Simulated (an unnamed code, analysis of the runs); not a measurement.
# linear B chain: one bond drawn out, part 2 of 3

Aim: how does the conductance of a linear B chain fall as one bond is opened?

unnamed code; DFT PBE, plane waves, PAW; relaxation of a chain's period (the session's first sound run).

So far, conductance of the junction (G₀): step 4 (the open system, stretch of the bond -0.2 Å) 1.97; step 5 (stretch of the bond 0.3 Å) 1.92. Also conductance of the lead as this run defines it (G₀): step 3 (bands of the perfect wire) 2.00.

## (6) Landauer integrals

This step: Landauer integrals over the computed T(E), interpolated linearly between its energies (analysis of the runs above).

Conductance and thermopower are moments of T(E) over the thermal window; sliding the window along E stands for a gate that leaves T(E) rigid.

This step gave:

```yaml
conductance_at_300_k_interpolated_from_t_e: 1.920 G₀
thermopower_at_300_k: 0.4347 μV/K
lorenz_number_over_l0: 0.9969
```

T(E) held rigid; rough near sharp steps of T(E). Table of conductance at 300 K by shift of the leads' level:

shift of the leads' level (eV), log10 conductance at 300 K (G₀) and a bar from the least value:
```
    -1.05       -2.0 
    -0.95       -0.6 ###################
    -0.85        0.1 ############################
    -0.75        0.2 #############################
    -0.70        0.2 #############################
    -0.60        0.2 #############################
    -0.50        0.2 #############################
    -0.40        0.3 ##############################
    -0.30        0.3 ##############################
    -0.20        0.3 ##############################
    -0.10        0.3 ##############################
    -0.05        0.3 ##############################
     0.05        0.3 ##############################
     0.15        0.3 ##############################
     0.25        0.3 ##############################
     0.35        0.3 ##############################
     0.45        0.3 ##############################
     0.55        0.2 ##############################
     0.65        0.2 #############################
     0.70        0.2 #############################
     0.80        0.2 #############################
     0.90        0.2 #############################
     1.00        0.2 #############################
     1.10        0.2 #############################
     1.20        0.2 #############################
     1.30        0.2 #############################
     1.35        0.2 #############################
     1.45        0.2 #############################
     1.55        0.2 #############################
     1.65        0.2 #############################
```

T(E) held rigid; rough near sharp steps of T(E). Thermopower at 300 K against shift of the leads' level:

```
shift of the leads' level (eV)  thermopower at 300 K (μV/K)
                         -1.05                         -457
                         -1.00                         -304
                         -0.90                        -98.0
                         -0.85                        -46.3
                         -0.75                        -5.11
                         -0.70                       -0.817
                         -0.60                        -1.36
                         -0.55                        -2.47
                         -0.45                        -3.42
                         -0.40                        -3.23
                         -0.30                        -2.18
                         -0.25                        -1.58
                         -0.15                       -0.576
                         -0.10                       -0.184
                         -0.05                        0.148
                          0.05                        0.684
                          0.10                        0.897
                          0.20                         1.21
                          0.25                         1.29
                          0.35                         1.33
                          0.40                         1.28
                          0.50                         1.10
                          0.55                        0.976
                          0.65                        0.715
                          0.70                        0.588
                          0.75                        0.470
                          0.85                        0.275
                          0.90                        0.199
                          1.00                       0.0911
                          1.05                       0.0568
                          1.15                       0.0197
                          1.20                       0.0132
                          1.30                       0.0151
                          1.35                       0.0205
                          1.45                       0.0336
                          1.50                       0.0395
                          1.60                       0.0463
                          1.65                       0.0465
```

The two levels move by half the bias each and T(E) is held rigid. Table of current from the zero-bias T(E) by bias:

```
bias (V)  current from the zero-bias T(E) (μA)
   0.000                                     0
   0.100                                  14.9
   0.200                                  29.7
   0.300                                  44.5
   0.400                                  59.2
   0.500                                  73.8
   0.600                                  88.3
   0.700                                   103
   0.800                                   117
   0.900                                   130
   1.000                                   144
   1.100                                   158
   1.200                                   171
   1.300                                   184
   1.400                                   197
   1.500                                   210
   1.600                                   223
   1.700                                   235
   1.800                                   246
   1.900                                   255
   2.000                                   262
```

By hand, Mott's formula: S = −(π²k²T/3e) d ln T/dE, and π²k²T/3e = 7.33 μV/K × eV at 300 K. The computed T is 1.93 at -0.075 eV and 1.91 at +0.065 eV, so d ln T/dE ≈ -0.0575 per eV and S ≈ 0.422 μV/K, against 0.435 from the integrals.

The thermopower is 0.435 μV/K. The Lorenz ratio is 1.00, where the Wiedemann-Franz law gives 1. Moving the level by up to 0.1 eV either way gives -0.18 to 0.90 μV/K.

## (7) The open system, stretch of the bond 0.7 Å

This step: DFT PBE, plane waves, PAW; transmission of a junction in a chain (unnamed code).

The bond is now opened by 0.7 Å, the other bonds kept.

The cell differs from the one that the last finished run ended in (c 25.085 → 25.485 Å).

Input file input.yaml:

```yaml
crystal:
  lattice:
    - [7.5, 0.0, 0.0]
    - [0.0, 7.5, 0.0]
    - [0.0, 0.0, 25.4847607315]
  atoms:
    - { symbol: B, position: [0.5, 0.5, 0.0] }
    - { symbol: B, position: [0.5, 0.5, 0.060783288] }
    - { symbol: B, position: [0.5, 0.5, 0.121566576] }
    - { symbol: B, position: [0.5, 0.5, 0.182349863] }
    - { symbol: B, position: [0.5, 0.5, 0.243133151] }
    - { symbol: B, position: [0.5, 0.5, 0.303916439] }
    - { symbol: B, position: [0.5, 0.5, 0.364699727] }
    - { symbol: B, position: [0.5, 0.5, 0.425483015] }
    - { symbol: B, position: [0.5, 0.5, 0.513733698] }
    - { symbol: B, position: [0.5, 0.5, 0.574516985] }
    - { symbol: B, position: [0.5, 0.5, 0.635300273] }
    - { symbol: B, position: [0.5, 0.5, 0.696083561] }
    - { symbol: B, position: [0.5, 0.5, 0.756866849] }
    - { symbol: B, position: [0.5, 0.5, 0.817650137] }
    - { symbol: B, position: [0.5, 0.5, 0.878433424] }
    - { symbol: B, position: [0.5, 0.5, 0.939216712] }
kpoints:
  mp_grid: { grid: [1, 1, 5] }
scf:
  occupations: { method: fermi_dirac, width: 0.05 }
hamiltonian:
  xc: pbe
output:
  transmission:
    e_range: [-2, 2]
    de: 0.035
    kmesh: [1, 1]
    reduced_basis: true
    leads: [[15, 0]]
  dos: { projected: true, e_range: [-4, 3] }
  write_potential: true
  write_density: true
  volumetric_format: npy
```

Command:

```sh
$ dft run input.yaml --threads 4 --pin off --max-ram 8192MiB --backend cpu --events-out ev --progress --plain --runs-dir out
```

The job ended after 15 s (4 threads of Intel Xeon Platinum 8375C at 2.90GHz (Ice Lake), shared host; peak memory 1.6 GiB).

The conductance is 1.48 G₀, with 2 channels a spin open in the lead. The conductance is 0.77 times that of the last run that gave one. The lead's Hamiltonian steps by 69.8 meV, which the program calls too much for a lead. The largest term of the program's error estimate is 5 %.

## (8) The open system, stretch of the bond 1.2 Å

The bond is now opened by 1.2 Å, the other bonds kept.

The cell differs from the one that the last finished run ended in (c 25.485 → 25.985 Å).

input.yaml, the sections that differ from step 7:

```yaml
crystal:
  lattice:
    - [7.5, 0.0, 0.0]
    - [0.0, 7.5, 0.0]
    - [0.0, 0.0, 25.9847607315]
  atoms:
    - { symbol: B, position: [0.5, 0.5, 0.0] }
    - { symbol: B, position: [0.5, 0.5, 0.059613693] }
    - { symbol: B, position: [0.5, 0.5, 0.119227386] }
    - { symbol: B, position: [0.5, 0.5, 0.178841079] }
    - { symbol: B, position: [0.5, 0.5, 0.238454772] }
    - { symbol: B, position: [0.5, 0.5, 0.298068464] }
    - { symbol: B, position: [0.5, 0.5, 0.357682157] }
    - { symbol: B, position: [0.5, 0.5, 0.41729585] }
    - { symbol: B, position: [0.5, 0.5, 0.523090457] }
    - { symbol: B, position: [0.5, 0.5, 0.58270415] }
    - { symbol: B, position: [0.5, 0.5, 0.642317843] }
    - { symbol: B, position: [0.5, 0.5, 0.701931536] }
    - { symbol: B, position: [0.5, 0.5, 0.761545228] }
    - { symbol: B, position: [0.5, 0.5, 0.821158921] }
    - { symbol: B, position: [0.5, 0.5, 0.880772614] }
    - { symbol: B, position: [0.5, 0.5, 0.940386307] }
# kpoints, scf, hamiltonian, output: as in step 7
```

Elapsed: 14 s, on 4 threads; peak memory 1.6 GiB; 50 s of CPU time.

Transmission, one spin against energy, zero at the Fermi level:

energy (eV), transmission, one spin and a bar:
```
   -2.000      0.000 
   -1.895      0.000 
   -1.790      0.000 
   -1.685      0.000 
   -1.615      0.000 
   -1.510      0.000 
   -1.405      0.000 
   -1.300      0.000 
   -1.195      0.000 
   -1.090      0.000 
   -0.985      0.000 
   -0.915      0.009 
   -0.810      0.125 ######
   -0.705      0.178 ########
   -0.600      0.160 ########
   -0.495      0.186 #########
   -0.390      0.268 #############
   -0.285      0.409 ###################
   -0.215      0.516 ########################
   -0.110      0.626 #############################
   -0.075      0.637 ##############################
   -0.005      0.623 #############################
    0.100      0.540 #########################
    0.205      0.442 #####################
    0.310      0.364 #################
    0.415      0.310 ###############
    0.485      0.286 #############
    0.590      0.262 ############
    0.695      0.250 ############
    0.800      0.245 ############
    0.905      0.245 ############
    1.010      0.247 ############
    1.115      0.251 ############
    1.185      0.254 ############
    1.290      0.257 ############
    1.395      0.260 ############
    1.500      0.263 ############
    1.605      0.265 ############
    1.710      0.267 #############
    1.815      0.269 #############
    1.885      0.271 #############
```

The conductance is 0.612 G₀, with 2 channels a spin open in the lead. The conductance is 0.41 times that of the last run that gave one. The lead's Hamiltonian steps by 95.8 meV, which the program calls too much for a lead. The largest term of the program's error estimate is 17 %.

## (9) The open system, stretch of the bond 1.8 Å

The bond is now opened by 1.8 Å, the other bonds kept.

The cell differs from the one that the last finished run ended in (c 25.985 → 26.585 Å).

Input file input.yaml:

```yaml
crystal:
  lattice:
    - [7.5, 0.0, 0.0]
    - [0.0, 7.5, 0.0]
    - [0.0, 0.0, 26.5847607315]
  atoms:
    - { symbol: B, position: [0.5, 0.5, 0.0] }
    - { symbol: B, position: [0.5, 0.5, 0.058268252] }
    - { symbol: B, position: [0.5, 0.5, 0.116536505] }
    - { symbol: B, position: [0.5, 0.5, 0.174804757] }
    - { symbol: B, position: [0.5, 0.5, 0.233073009] }
    - { symbol: B, position: [0.5, 0.5, 0.291341262] }
    - { symbol: B, position: [0.5, 0.5, 0.349609514] }
    - { symbol: B, position: [0.5, 0.5, 0.407877766] }
    - { symbol: B, position: [0.5, 0.5, 0.533853982] }
    - { symbol: B, position: [0.5, 0.5, 0.592122234] }
    - { symbol: B, position: [0.5, 0.5, 0.650390486] }
    - { symbol: B, position: [0.5, 0.5, 0.708658738] }
    - { symbol: B, position: [0.5, 0.5, 0.766926991] }
    - { symbol: B, position: [0.5, 0.5, 0.825195243] }
    - { symbol: B, position: [0.5, 0.5, 0.883463495] }
    - { symbol: B, position: [0.5, 0.5, 0.941731748] }
kpoints:
  mp_grid: { grid: [1, 1, 5] }
scf:
  occupations: { method: fermi_dirac, width: 0.05 }
hamiltonian:
  xc: pbe
output:
  transmission:
    e_range: [-2, 2]
    de: 0.035
    kmesh: [1, 1]
    reduced_basis: true
    leads: [[15, 0]]
  dos: { projected: true, e_range: [-4, 3] }
  write_potential: true
  write_density: true
  volumetric_format: npy
  elf: true
```

Run time: 14 s. Hardware: 4 threads; peak memory 1.6 GiB.

The conductance is 0.117 G₀, with 2 channels a spin open in the lead. The conductance is 0.19 times that of the last run that gave one. The lead's Hamiltonian steps by 104.8 meV, which the program calls too much for a lead. The largest term of the program's error estimate is 22 %.

## (10) Conductance and thermopower from T(E)

This step: Landauer integrals over the computed T(E), interpolated linearly between its energies (analysis of the runs above).

This step gave:

* conductance at 300 K, interpolated from T(E): 0.1165 G₀
* thermopower at 300 K: 6.514 μV/K
* Lorenz number over L0: 0.9486

T(E) held rigid; rough near sharp steps of T(E). Conductance at 300 K against shift of the leads' level:

shift of the leads' level (eV), log10 conductance at 300 K (G₀) and a bar from the least value:
```
    -0.95       -2.9 
    -0.85       -2.0 ##############
    -0.75       -1.6 ####################
    -0.70       -1.6 ####################
    -0.60       -1.6 ####################
    -0.50       -1.6 #####################
    -0.40       -1.4 #######################
    -0.30       -1.2 ##########################
    -0.25       -1.1 ###########################
    -0.15       -1.0 #############################
    -0.05       -0.9 ##############################
     0.05       -1.0 #############################
     0.15       -1.0 ############################
     0.20       -1.1 ###########################
     0.30       -1.2 ##########################
     0.40       -1.3 #########################
     0.50       -1.3 ########################
     0.55       -1.3 ########################
     0.65       -1.4 ########################
     0.75       -1.4 #######################
     0.85       -1.4 #######################
     0.95       -1.4 ########################
     1.00       -1.3 ########################
     1.10       -1.3 ########################
     1.20       -1.3 ########################
     1.30       -1.3 ########################
     1.40       -1.3 ########################
     1.45       -1.3 ########################
     1.55       -1.3 #########################
     1.65       -1.3 #########################
```

T(E) held rigid; rough near sharp steps of T(E). Thermopower at 300 K against shift of the leads' level:

```
shift of the leads' level (eV)  thermopower at 300 K (μV/K)
                         -0.95                         -235
                         -0.85                         -104
                         -0.75                        -18.7
                         -0.70                        0.770
                         -0.60                        -1.87
                         -0.50                        -21.1
                         -0.40                        -32.5
                         -0.30                        -32.5
                         -0.25                        -28.4
                         -0.15                        -14.9
                         -0.05                        0.240
                          0.05                         11.3
                          0.15                         15.9
                          0.20                         16.2
                          0.30                         14.3
                          0.40                         10.8
                          0.50                         7.13
                          0.55                         5.47
                          0.65                         2.64
                          0.75                        0.532
                          0.85                       -0.893
                          0.95                        -1.73
                          1.00                        -1.96
                          1.10                        -2.16
                          1.20                        -2.11
                          1.30                        -1.93
                          1.40                        -1.73
                          1.45                        -1.64
                          1.55                        -1.54
                          1.65                        -1.53
```

The two levels move by half the bias each and T(E) is held rigid. The current from the zero-bias T(E) by bias:

| bias (V) | current from the zero-bias T(E) (μA) |
| --- | --- |
| 0.000 | 0 |
| 0.100 | 0.897 |
| 0.200 | 1.76 |
| 0.300 | 2.57 |
| 0.400 | 3.29 |
| 0.500 | 3.92 |
| 0.600 | 4.46 |
| 0.700 | 4.93 |
| 0.800 | 5.32 |
| 0.900 | 5.67 |
| 1.000 | 5.98 |
| 1.100 | 6.26 |
| 1.200 | 6.53 |
| 1.300 | 6.80 |
| 1.400 | 7.06 |
| 1.500 | 7.33 |
| 1.600 | 7.58 |
| 1.700 | 7.81 |
| 1.800 | 8.00 |
| 1.900 | 8.18 |
| 2.000 | 8.36 |

The thermopower is 6.51 μV/K. The Lorenz ratio is 0.95, where the Wiedemann-Franz law gives 1. Moving the level by up to 0.1 eV either way gives -7.1 to 14 μV/K.

## (11) Transmission between the leads, stretch of the bond 2.5 Å

This step: DFT PBE, plane waves, PAW; transmission of a junction in a chain (unnamed code).

The bond is now opened by 2.5 Å, the other bonds kept.

The cell differs from the one that the last finished run ended in (c 26.585 → 27.285 Å).

Input file input.yaml:

```yaml
crystal:
  lattice:
    - [7.5, 0.0, 0.0]
    - [0.0, 7.5, 0.0]
    - [0.0, 0.0, 27.2847607315]
  atoms:
    - { symbol: B, position: [0.5, 0.5, 0.0] }
    - { symbol: B, position: [0.5, 0.5, 0.05677336] }
    - { symbol: B, position: [0.5, 0.5, 0.11354672] }
    - { symbol: B, position: [0.5, 0.5, 0.17032008] }
    - { symbol: B, position: [0.5, 0.5, 0.22709344] }
    - { symbol: B, position: [0.5, 0.5, 0.2838668] }
    - { symbol: B, position: [0.5, 0.5, 0.34064016] }
    - { symbol: B, position: [0.5, 0.5, 0.397413521] }
    - { symbol: B, position: [0.5, 0.5, 0.545813119] }
    - { symbol: B, position: [0.5, 0.5, 0.602586479] }
    - { symbol: B, position: [0.5, 0.5, 0.65935984] }
    - { symbol: B, position: [0.5, 0.5, 0.7161332] }
    - { symbol: B, position: [0.5, 0.5, 0.77290656] }
    - { symbol: B, position: [0.5, 0.5, 0.82967992] }
    - { symbol: B, position: [0.5, 0.5, 0.88645328] }
    - { symbol: B, position: [0.5, 0.5, 0.94322664] }
kpoints:
  mp_grid: { grid: [1, 1, 5] }
scf:
  occupations: { method: fermi_dirac, width: 0.05 }
hamiltonian:
  xc: pbe
output:
  transmission:
    e_range: [-2, 2]
    de: 0.035
    kmesh: [1, 1]
    reduced_basis: true
    leads: [[15, 0]]
  dos: { projected: true, e_range: [-4, 3] }
  write_potential: true
  write_density: true
  volumetric_format: npy
```

Elapsed: 15 s, on 4 threads; peak memory 1.7 GiB.

The conductance is 0.0116 G₀, with 2 channels a spin open in the lead. The conductance is 0.100 times that of the last run that gave one. The lead's Hamiltonian steps by 104.0 meV, which the program calls too much for a lead. The largest term of the program's error estimate is 15 %.

## (12) Transmission, stretch of the bond 3.3 Å

The bond is now opened by 3.3 Å, the other bonds kept.

The cell differs from the one that the last finished run ended in (c 27.285 → 28.085 Å).

input.yaml, the sections that differ from step 11:

```yaml
crystal:
  lattice:
    - [7.5, 0.0, 0.0]
    - [0.0, 7.5, 0.0]
    - [0.0, 0.0, 28.0847607315]
  atoms:
    - { symbol: B, position: [0.5, 0.5, 0.0] }
    - { symbol: B, position: [0.5, 0.5, 0.05515616] }
    - { symbol: B, position: [0.5, 0.5, 0.110312319] }
    - { symbol: B, position: [0.5, 0.5, 0.165468479] }
    - { symbol: B, position: [0.5, 0.5, 0.220624638] }
    - { symbol: B, position: [0.5, 0.5, 0.275780798] }
    - { symbol: B, position: [0.5, 0.5, 0.330936958] }
    - { symbol: B, position: [0.5, 0.5, 0.386093117] }
    - { symbol: B, position: [0.5, 0.5, 0.558750723] }
    - { symbol: B, position: [0.5, 0.5, 0.613906883] }
    - { symbol: B, position: [0.5, 0.5, 0.669063042] }
    - { symbol: B, position: [0.5, 0.5, 0.724219202] }
    - { symbol: B, position: [0.5, 0.5, 0.779375362] }
    - { symbol: B, position: [0.5, 0.5, 0.834531521] }
    - { symbol: B, position: [0.5, 0.5, 0.889687681] }
    - { symbol: B, position: [0.5, 0.5, 0.94484384] }
# kpoints, scf, hamiltonian, output: as in step 11
```

Wall time 16 s (4 threads); peak memory 1.7 GiB.

The conductance is 8.0e-4 G₀, with 2 channels a spin open in the lead. The conductance is 0.068 times that of the last run that gave one. The lead's Hamiltonian steps by 97.5 meV, which the program calls too much for a lead. The largest term of the program's error estimate is 17 %.

(Continued in part 3 of 3.)

[Logs are printed without paths, hosts, clocks, repeated set-up lines and the standing remarks that a program may print on its own settings, such as how far it seeks lower states.]

[Hosts, paths, dates, database ids (printed as entryN), source tags and the programs' standing remarks are cut or masked in the printed files.]
